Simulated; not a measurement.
# Scatterers in a linear In chain, part 3 of 5

Wanted: T(E), conductance and thermopower of the chain with each of a few defects.

DFT PBEsol, plane waves, PAW; relaxation of a chain's period (the session's first sound run).

So far, channels at the energy nearest the Fermi level, one spin: step 3 (the perfect wire) 3.

**4. Relaxing the junction, 13 atoms, spin none, defect F placed at the side, top site**

This step: DFT PBEsol, plane waves, PAW; relaxation of a junction in a chain, ends held.

System of this step: linear In chain, F placed at the side, top site. The cell holds 13 atoms: 12 In and 1 F. Its edges and angles: a = 7.500 Å, b = 7.500 Å, c = 34.024 Å, α = 90.0°, β = 90.0°, γ = 90.0°. Regions: held atoms, 8 atoms (8 In); free atoms, 5 atoms (4 In and 1 F). Vacuum lies along a and b. The structure's axis is c.

5 atoms at the defect are free to relax, while 8 stay where the perfect chain has them, so that the ends still repeat as a lead.

Input file input.yaml:

```yaml
crystal:
  lattice:
    - [7.5, 0.0, 0.0]
    - [0.0, 7.5, 0.0]
    - [0.0, 0.0, 34.0240558866]
  atoms:
    - { symbol: In, position: [0.5, 0.5, 0.0] }
    - { symbol: In, position: [0.5, 0.5, 0.083333333] }
    - { symbol: In, position: [0.5, 0.5, 0.166666667] }
    - { symbol: In, position: [0.5, 0.5, 0.25] }
    - { symbol: In, position: [0.5, 0.5, 0.333333333] }
    - { symbol: In, position: [0.5, 0.5, 0.416666667] }
    - { symbol: In, position: [0.5, 0.5, 0.5] }
    - { symbol: In, position: [0.5, 0.5, 0.583333333] }
    - { symbol: In, position: [0.5, 0.5, 0.666666667] }
    - { symbol: In, position: [0.5, 0.5, 0.75] }
    - { symbol: In, position: [0.5, 0.5, 0.833333333] }
    - { symbol: In, position: [0.5, 0.5, 0.916666667] }
    - { symbol: F, position: [0.5, 0.757373333, 0.5] }
kpoints:
  mp_grid: { grid: [1, 1, 2] }
scf:
  occupations: { method: fermi_dirac, width: 0.05 }
hamiltonian:
  xc: pbesol
relax:
  constraints: [{ sites: [0, 1, 2, 3, 8, 9, 10, 11] }]
  f_tol: 0.03
  max_steps: 40
```

The run is started by

```sh
> dft run input.yaml --threads 4 --pin off --max-ram 8192MiB --backend cpu --events-out ev --progress --plain --runs-dir out
```

Numbers of over 12 decimals in the logs are rounded to 6 here.

Log:

```text
Warning: crystal.symmetry: narrowed to the stabiliser of the relax constraints — unitary ops 4 → 2; lowered at sites 4, 8 (the operations that carried what is held of a site onto what its image site leaves free; the constrained walk keeps no symmetry that its constraints do not admit)
[...]
Crystal: 13 atoms, lattice volume = 1913.853 Å³
Basis set: ecut = 420 eV, 37457 PW (Γ), exchange–correlation on 108×108×480 points (8 copies of the dense FFT grid, shifted against one another)
Bands: 98, of which v1, the nominal top of the filled ones, is band 82 counted from 1 (81 counted from 0)
Symmetry: 2 space group operations
k-points: 2
[...]
SCF iter   1: F=—  HF=-67088.444770 eV  |F-HF|=—  |Δ(HF+E_count)|=         —  Δρ=3.04e-3  dr2=3.81e0  ethr=1.77e-3  ⟨swp⟩=6.0  Hψ=644  notcnv=0
[...]
SCF iter   9: F=-67088.308173 eV  HF=-67088.308175 eV  |F-HF|=2.06e-6  |Δ(HF+E_count)|=   2.07e-6  Δρ=6.51e-6  dr2=3.48e-6  ethr=1.38e-8  ⟨swp⟩=3.0  Hψ=605  notcnv=0
SCF 1 converged in 9 iterations: F = -67088.308173 eV  dr2 = 3.48e-6
[...]
relax step   1: F+E_penalty+E_count = -67088.30817253 eV  Δ(F+E_penalty+E_count) = +0.000e0 eV  max|allowed force component| = 1.931e0 eV/Å  Δτ_max = 0.0000 Å  (9 SCF iters, dr2 threshold 2.25e-5 eV, accepted)
[...]
SCF iter   1: F=—  HF=-67088.443263 eV  |F-HF|=—  |Δ(HF+E_count)|=         —  Δρ=1.78e-3  dr2=4.60e-1  ethr=2.37e-4  ⟨swp⟩=1.5  Hψ=692  notcnv=0  defer=4
eigensolver tolerance schedule calibrated: the retry pair's looser diagonalisation under-reported the residual by θ = 0.16 (0.15/decade); ethr = c·dr2/N_el runs at the constant in force after the calibration composes with the one it found (an armed cap, an earlier calibration), c = 4.7e-2
[...]
SCF iter   2: F=—  HF=-67088.426922 eV  |F-HF|=—  |Δ(HF+E_count)|=   1.63e-2  Δρ=7.92e-4  dr2=5.23e-2  ethr=1.33e-4  ⟨swp⟩=2.0  Hψ=384  notcnv=0  defer=4
[...]
SCF iter   6: F=-67088.422592 eV  HF=-67088.422620 eV  |F-HF|=2.85e-5  |Δ(HF+E_count)|=   1.83e-5  Δρ=2.66e-5  dr2=4.47e-5  ethr=2.89e-8  ⟨swp⟩=3.0  Hψ=737  notcnv=0
SCF 2 converged in 6 iterations: F = -67088.422592 eV  dr2 = 4.47e-5
relax step   2: F+E_penalty+E_count = -67088.42259195 eV  Δ(F+E_penalty+E_count) = -1.144e-1 eV  max|allowed force component| = 6.182e-1 eV/Å  Δτ_max = 0.0945 Å  (6 SCF iters, dr2 threshold 1.00e-4 eV, accepted)
[...]
SCF iter   6: F=-67088.473748 eV  HF=-67088.473760 eV  |F-HF|=1.28e-5  |Δ(HF+E_count)|=   2.85e-6  Δρ=1.79e-5  dr2=2.09e-5  ethr=1.47e-8  ⟨swp⟩=3.0  Hψ=740  notcnv=0
SCF 3 converged in 6 iterations: F = -67088.473748 eV  dr2 = 2.09e-5
relax step   3: F+E_penalty+E_count = -67088.47374766 eV  Δ(F+E_penalty+E_count) = -5.116e-2 eV  max|allowed force component| = 1.409e-1 eV/Å  Δτ_max = 0.1658 Å  (6 SCF iters, dr2 threshold 2.39e-5 eV, accepted)
[... from here on, the SCF cycles and remarks between the steps are left out ...]
relax step   4: F+E_penalty+E_count = -67088.55456889 eV  Δ(F+E_penalty+E_count) = -8.082e-2 eV  max|allowed force component| = 2.155e-1 eV/Å  Δτ_max = 0.1944 Å  (9 SCF iters, dr2 threshold 1.24e-6 eV, accepted)
relax step   5: F+E_penalty+E_count = -67088.61585885 eV  Δ(F+E_penalty+E_count) = -6.129e-2 eV  max|allowed force component| = 1.928e-1 eV/Å  Δτ_max = 0.1937 Å  (8 SCF iters, dr2 threshold 2.90e-6 eV, accepted)
relax step   6: F+E_penalty+E_count = -67088.64415877 eV  Δ(F+E_penalty+E_count) = -2.830e-2 eV  max|allowed force component| = 7.279e-2 eV/Å  Δτ_max = 0.1941 Å  (6 SCF iters, dr2 threshold 2.97e-5 eV, accepted)
relax step   7: F+E_penalty+E_count = -67088.67236611 eV  Δ(F+E_penalty+E_count) = -2.821e-2 eV  max|allowed force component| = 8.739e-2 eV/Å  Δτ_max = 0.2000 Å  (11 SCF iters, accepted)
relax step   8: F+E_penalty+E_count = -67088.70567162 eV  Δ(F+E_penalty+E_count) = -3.331e-2 eV  max|allowed force component| = 1.328e-1 eV/Å  Δτ_max = 0.1956 Å  (9 SCF iters, dr2 threshold 1.09e-6 eV, accepted)
relax step   9: F+E_penalty+E_count = -67088.74941974 eV  Δ(F+E_penalty+E_count) = -4.375e-2 eV  max|allowed force component| = 2.472e-1 eV/Å  Δτ_max = 0.1946 Å  (7 SCF iters, dr2 threshold 1.76e-5 eV, accepted)
relax step  10: F+E_penalty+E_count = -67088.80443691 eV  Δ(F+E_penalty+E_count) = -5.502e-2 eV  max|allowed force component| = 1.405e-1 eV/Å  Δτ_max = 0.1914 Å  (7 SCF iters, dr2 threshold 6.11e-5 eV, accepted)
relax step  11: F+E_penalty+E_count = -67088.79153989 eV  Δ(F+E_penalty+E_count) = +1.290e-2 eV  max|allowed force component| = 5.126e-1 eV/Å  Δτ_max = 0.1950 Å  (9 SCF iters, dr2 threshold 6.37e-6 eV, rejected (line search))
relax step  12: F+E_penalty+E_count = -67088.82606522 eV  Δ(F+E_penalty+E_count) = -2.163e-2 eV  max|allowed force component| = 1.511e-1 eV/Å  Δτ_max = 0.0952 Å  (11 SCF iters, accepted)
relax step  13: F+E_penalty+E_count = -67088.84140386 eV  Δ(F+E_penalty+E_count) = -1.534e-2 eV  max|allowed force component| = 1.417e-1 eV/Å  Δτ_max = 0.1000 Å  (7 SCF iters, dr2 threshold 7.37e-6 eV, accepted)
relax step  14: F+E_penalty+E_count = -67088.85903974 eV  Δ(F+E_penalty+E_count) = -1.764e-2 eV  max|allowed force component| = 1.548e-1 eV/Å  Δτ_max = 0.1463 Å  (7 SCF iters, dr2 threshold 1.76e-5 eV, accepted)
relax step  15: F+E_penalty+E_count = -67088.88022113 eV  Δ(F+E_penalty+E_count) = -2.118e-2 eV  max|allowed force component| = 9.838e-2 eV/Å  Δτ_max = 0.2000 Å  (6 SCF iters, dr2 threshold 2.11e-5 eV, accepted)
relax step  16: F+E_penalty+E_count = -67088.90162895 eV  Δ(F+E_penalty+E_count) = -2.141e-2 eV  max|allowed force component| = 5.338e-2 eV/Å  Δτ_max = 0.1955 Å  (8 SCF iters, dr2 threshold 3.91e-6 eV, accepted)
relax step  17: F+E_penalty+E_count = -67088.91559980 eV  Δ(F+E_penalty+E_count) = -1.397e-2 eV  max|allowed force component| = 1.363e-1 eV/Å  Δτ_max = 0.1957 Å  (11 SCF iters, accepted)
relax step  18: F+E_penalty+E_count = -67088.93435065 eV  Δ(F+E_penalty+E_count) = -1.875e-2 eV  max|allowed force component| = 6.964e-2 eV/Å  Δτ_max = 0.1977 Å  (8 SCF iters, dr2 threshold 5.47e-6 eV, accepted)
relax step  19: F+E_penalty+E_count = -67088.94939990 eV  Δ(F+E_penalty+E_count) = -1.505e-2 eV  max|allowed force component| = 7.164e-2 eV/Å  Δτ_max = 0.1950 Å  (8 SCF iters, dr2 threshold 1.27e-6 eV, accepted)
relax step  20: F+E_penalty+E_count = -67088.96329257 eV  Δ(F+E_penalty+E_count) = -1.389e-2 eV  max|allowed force component| = 4.929e-2 eV/Å  Δτ_max = 0.1950 Å  (8 SCF iters, dr2 threshold 1.34e-6 eV, accepted)
relax step  21: F+E_penalty+E_count = -67088.97475161 eV  Δ(F+E_penalty+E_count) = -1.146e-2 eV  max|allowed force component| = 6.476e-2 eV/Å  Δτ_max = 0.1918 Å  (8 SCF iters, dr2 threshold 1.15e-6 eV, accepted)
relax step  22: F+E_penalty+E_count = -67088.98348755 eV  Δ(F+E_penalty+E_count) = -8.736e-3 eV  max|allowed force component| = 6.988e-2 eV/Å  Δτ_max = 0.1905 Å  (8 SCF iters, dr2 threshold 1.99e-6 eV, accepted)
relax step  23: F+E_penalty+E_count = -67088.98931196 eV  Δ(F+E_penalty+E_count) = -5.824e-3 eV  max|allowed force component| = 5.520e-2 eV/Å  Δτ_max = 0.1948 Å  (8 SCF iters, dr2 threshold 4.88e-6 eV, accepted)
relax step  24: F+E_penalty+E_count = -67088.99245468 eV  Δ(F+E_penalty+E_count) = -3.143e-3 eV  max|allowed force component| = 6.192e-2 eV/Å  Δτ_max = 0.1928 Å  (8 SCF iters, dr2 threshold 1.90e-6 eV, accepted)
relax step  25: F+E_penalty+E_count = -67088.98485694 eV  Δ(F+E_penalty+E_count) = +7.598e-3 eV  max|allowed force component| = 2.020e-1 eV/Å  Δτ_max = 0.1143 Å  (9 SCF iters, dr2 threshold 2.39e-6 eV, rejected (line search))
SCF iter   1: F=—  HF=-67089.000466 eV  |F-HF|=—  |Δ(HF+E_count)|=         —  Δρ=1.20e-3  dr2=4.58e-2  ethr=4.65e-4  ⟨swp⟩=5.0  Hψ=505  notcnv=0  defer=3
[...]
SCF iter  11: F=-67088.993267 eV  HF=-67088.993267 eV  |F-HF|=3.83e-8  |Δ(HF+E_count)|=   7.79e-9  Δρ=8.37e-7  dr2=4.83e-8  ethr=6.13e-11  ⟨swp⟩=4.0  Hψ=581  notcnv=0
SCF 26 converged in 11 iterations: F = -67088.993267 eV  dr2 = 4.83e-8
relax step  26: F+E_penalty+E_count = -67088.99326734 eV  Δ(F+E_penalty+E_count) = -8.127e-4 eV  max|allowed force component| = 6.590e-3 eV/Å  Δτ_max = 0.0345 Å  (11 SCF iters, accepted)
SCF converged after 11 iterations
Free energy (F): -67088.993267 eV
[...]
Internal energy: -67088.764966 eV  (E = F + TS)
E sigma→0 (E₀):  -67088.879117 eV
Entropy (-TS):   -0.228301 eV (-17.562 meV/atom)
Fermi energy:    -1.113565 eV
[...]
--- Forces (eV/Å), atoms counted from 1 ---
  atom   1  In     0.00000000    -0.07468801     0.05091971
  atom   2  In     0.00000000     0.11823650     0.04441064
  atom   3  In     0.00000000    -0.18147235    -0.01371084
  atom   4  In     0.00000000     0.10594189     0.07296674
  atom   5  In     0.00000000    -0.00068394    -0.00364187
  atom   6  In     0.00000000     0.00090840    -0.00084216
  atom   7  In     0.00000000    -0.00260758     0.00659000
  atom   8  In     0.00000000     0.00172803    -0.00226339
  atom   9  In     0.00000000     0.07273285    -0.29157159
  atom  10  In     0.00000000    -0.09169725     0.22631652
  atom  11  In     0.00000000    -0.00420436    -0.06780390
  atom  12  In     0.00000000     0.05250385    -0.01889242
  atom  13  F      0.00000000     0.00335590    -0.00248288
  max |Σ_I F_I| component: 5.39e-5 eV/Å
--- Relaxed structure (26 steps of the walk, 24 accepted, 0 SCFs on fresh bases) ---
  F+E_penalty+E_count = -67088.99326734 eV   max|allowed force component| = 6.590e-3 eV/Å
  atoms:
    - { symbol: In, position: [0.5, 0.5, 0.0] }
    - { symbol: In, position: [0.5, 0.5, 0.083333333] }
    - { symbol: In, position: [0.5, 0.5, 0.166666667] }
    - { symbol: In, position: [0.5, 0.5, 0.25] }
    - { symbol: In, position: [0.5, 0.349359, 0.327243] }
    - { symbol: In, position: [0.5, 0.495629, 0.406927] }
    - { symbol: In, position: [0.5, 0.336121, 0.491089] }
    - { symbol: In, position: [0.5, 0.332757, 0.580845] }
    - { symbol: In, position: [0.5, 0.5, 0.666666667] }
    - { symbol: In, position: [0.5, 0.5, 0.750000] }
    - { symbol: In, position: [0.5, 0.5, 0.833333333] }
    - { symbol: In, position: [0.5, 0.5, 0.916666667] }
    - { symbol: F, position: [0.5, 0.552063, 0.536326] }
```

Wall time 2.5 min (4 threads of Arm Neoverse V2, shared host); peak memory 2.4 GiB; 9.8 min of CPU time.

This run has no spin polarisation although its electron count is odd.

Step by step (22 of 26):

```
step  energy less that of the first step (eV)  largest force component (eV/Å)
   1                                   0.0000                          1.9306
   2                                  -0.1144                          0.6182
   3                                  -0.1656                          0.1409
   5                                  -0.3077                          0.1928
   6                                  -0.3360                          0.0728
   7                                  -0.3642                          0.0874
   8                                  -0.3975                          0.1328
   9                                  -0.4412                          0.2472
  11                                  -0.4834                          0.5126
  12                                  -0.5179                          0.1511
  13                                  -0.5332                          0.1417
  14                                  -0.5509                          0.1548
  15                                  -0.5720                          0.0984
  16                                  -0.5935                          0.0534
  18                                  -0.6262                          0.0696
  19                                  -0.6412                          0.0716
  20                                  -0.6551                          0.0493
  21                                  -0.6666                          0.0648
  22                                  -0.6753                          0.0699
  24                                  -0.6843                          0.0619
  25                                  -0.6767                          0.2020
  26                                  -0.6851                          0.0066
```

Relaxation steps 11, 25 were tried and not accepted.

The atoms that moved most (Å):

| atom | dx | dy | dz | length |
| --- | --- | --- | --- | --- |
| F13 | 0.000 | -1.540 | 1.236 | 1.974 |
| In7 | 0.000 | -1.229 | -0.303 | 1.266 |
| In8 | 0.000 | -1.254 | -0.085 | 1.257 |
| In5 | 0.000 | -1.130 | -0.207 | 1.149 |
| In6 | 0.000 | -0.033 | -0.331 | 0.333 |

The relaxed structure:

```cif
data_structure
_symmetry_space_group_name_H-M 'P 1'
_symmetry_Int_Tables_number 1
_cell_length_a 7.5000
_cell_length_b 7.5000
_cell_length_c 34.0241
_cell_angle_alpha 90.000
_cell_angle_beta 90.000
_cell_angle_gamma 90.000
_cell_volume 1913.85
loop_
_atom_site_label
_atom_site_type_symbol
_atom_site_fract_x
_atom_site_fract_y
_atom_site_fract_z
_atom_site_occupancy
In1 In 0.50000 0.50000 0.00000 1
In2 In 0.50000 0.50000 0.08333 1
In3 In 0.50000 0.50000 0.16667 1
In4 In 0.50000 0.50000 0.25000 1
In5 In 0.50000 0.34936 0.32724 1
In6 In 0.50000 0.49563 0.40693 1
In7 In 0.50000 0.33612 0.49109 1
In8 In 0.50000 0.33276 0.58084 1
In9 In 0.50000 0.50000 0.66667 1
In10 In 0.50000 0.50000 0.75000 1
In11 In 0.50000 0.50000 0.83333 1
In12 In 0.50000 0.50000 0.91667 1
F13 F 0.50000 0.55206 0.53633 1
```

This step gave:

* energy at zero smearing: -67088.8791 eV

The largest force component on a free atom ends at 0.007 eV/Å, under the limit of 0.03. F ends nearest to In at 2.23 Å and In at 2.24 Å. 3 atoms of the wire itself, hydrogen apart, moved by over 0.45 Å, up to 1.27 Å.

(Part 3 of 5 ends here.)

[Logs are printed without paths, hosts, clocks, repeated set-up lines and the standing remarks that a program may print on its own settings, such as how far it seeks lower states.]

[Hosts, paths, dates, database ids (printed as entryN), source tags and the programs' standing remarks are cut or masked in the printed files.]
